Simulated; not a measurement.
# TiGe (model cell, started as zinc blende), mode at q = (0.25, -0.5, -0.25) of 30.6i cm⁻¹, pattern of space group no. 121: energy from the parent against largest atomic shift, fitted and tested on a withheld row

System: TiGe (model cell, started as zinc blende), mode at q = (0.25, -0.5, -0.25) of 30.6i cm⁻¹, pattern of space group no. 121, 4 Ti and 4 Ge in the cell. Cell as run: a = 5.846, b = 5.846, c = 7.160 Å, angles 65.9, 65.9, 90.0°, 8 atoms. From the study “TiGe (model cell, started as zinc blende): following an unstable mode”.

Method: DFT PBE, scalar-relativistic, plane waves, PAW. Settings shared by all rows: cutoff 420 eV, Gaussian occupations, smearing width 0.01 eV. Each path keeps the symmetry of its pattern, so a lower phase may lie along a pattern not tried. The starting cell was built on a prototype and not taken from a measurement, so the phase need not exist.

Computed values, one withheld:

| largest atomic shift (Å) | energy from the parent (meV/atom) |
| --- | --- |
| 0 | 0.00 |
| 0.04 | -0.08 |
| 0.08 | ? |
| 0.14 | -0.97 |
| 0.22 | -2.74 |
| 0.32 | -6.48 |
| 0.45 | -12.54 |
| 0.6 | -13.71 |

Q: Fit the rows given and predict the energy from the parent at largest atomic shift = 0.08 Å.

**Law.** Measured from the parent, where it is zero, the energy is expanded in even powers of the amplitude, as for a mode whose two signs are alike. In symbols, E = c2 u² + c4 u⁴ + c6 u⁶, with energy from the parent in meV/atom.

**Fit.** Least squares on 6 rows gives c2 = -50.7523, c4 = -173.039 and c6 = 578.491.

| largest atomic shift (Å) | computed | fit | computed − fit |
| --- | --- | --- | --- |
| 0.04 | -0.08 | -0.082 | 0.002 |
| 0.14 | -0.97 | -1.057 | 0.087 |
| 0.22 | -2.74 | -2.796 | 0.056 |
| 0.32 | -6.48 | -6.390 | -0.090 |
| 0.45 | -12.54 | -12.569 | 0.029 |
| 0.6 | -13.71 | -13.707 | -0.003 |

The quadratic term is negative, so the parent is unstable along this mode; the fit's minimum lies at u = 0.546 Å, 15.2 meV/atom down.

**Prediction.** At largest atomic shift = 0.08 Å the law predicts -0.332 meV/atom. The computed value is -0.32 meV/atom, 0.012 above the prediction. The row lies between fitted rows, so this is an interpolation. The miss is smaller than the rms residual of the fit, 0.057.

Measured cost of this study's runs, whether or not they are used above (PBE, TiGe, cutoff 420 eV), all on 4 threads of Arm Neoverse N1, shared host:

| run | atoms | k-mesh | q-mesh | runs | wall time |
| --- | --- | --- | --- | --- | --- |
| SCF | 2 | 6×6×6 | – | 1 | 0.83 s |
| cell relaxation | 2 | 10×10×10 | – | 3 | 4.7 to 11 s each |
| cell relaxation | 2 | 12×12×12 | – | 1 | 9.5 s |
| DFPT phonons | 2 | 12×12×12 | – | 1 | 23 s |
| DFPT phonons | 2 | 12×12×12 | 4×4×4 | 1 | 12 min |
| SCF | 8 | 8×6×8 | – | 8 | 68 to 81 s each |
| SCF | 8 | 6×6×6 | – | 8 | 13 to 20 s each |

[Hosts, paths, dates, database ids (printed as entryN), source tags and the programs' standing remarks are cut or masked in the printed files.]
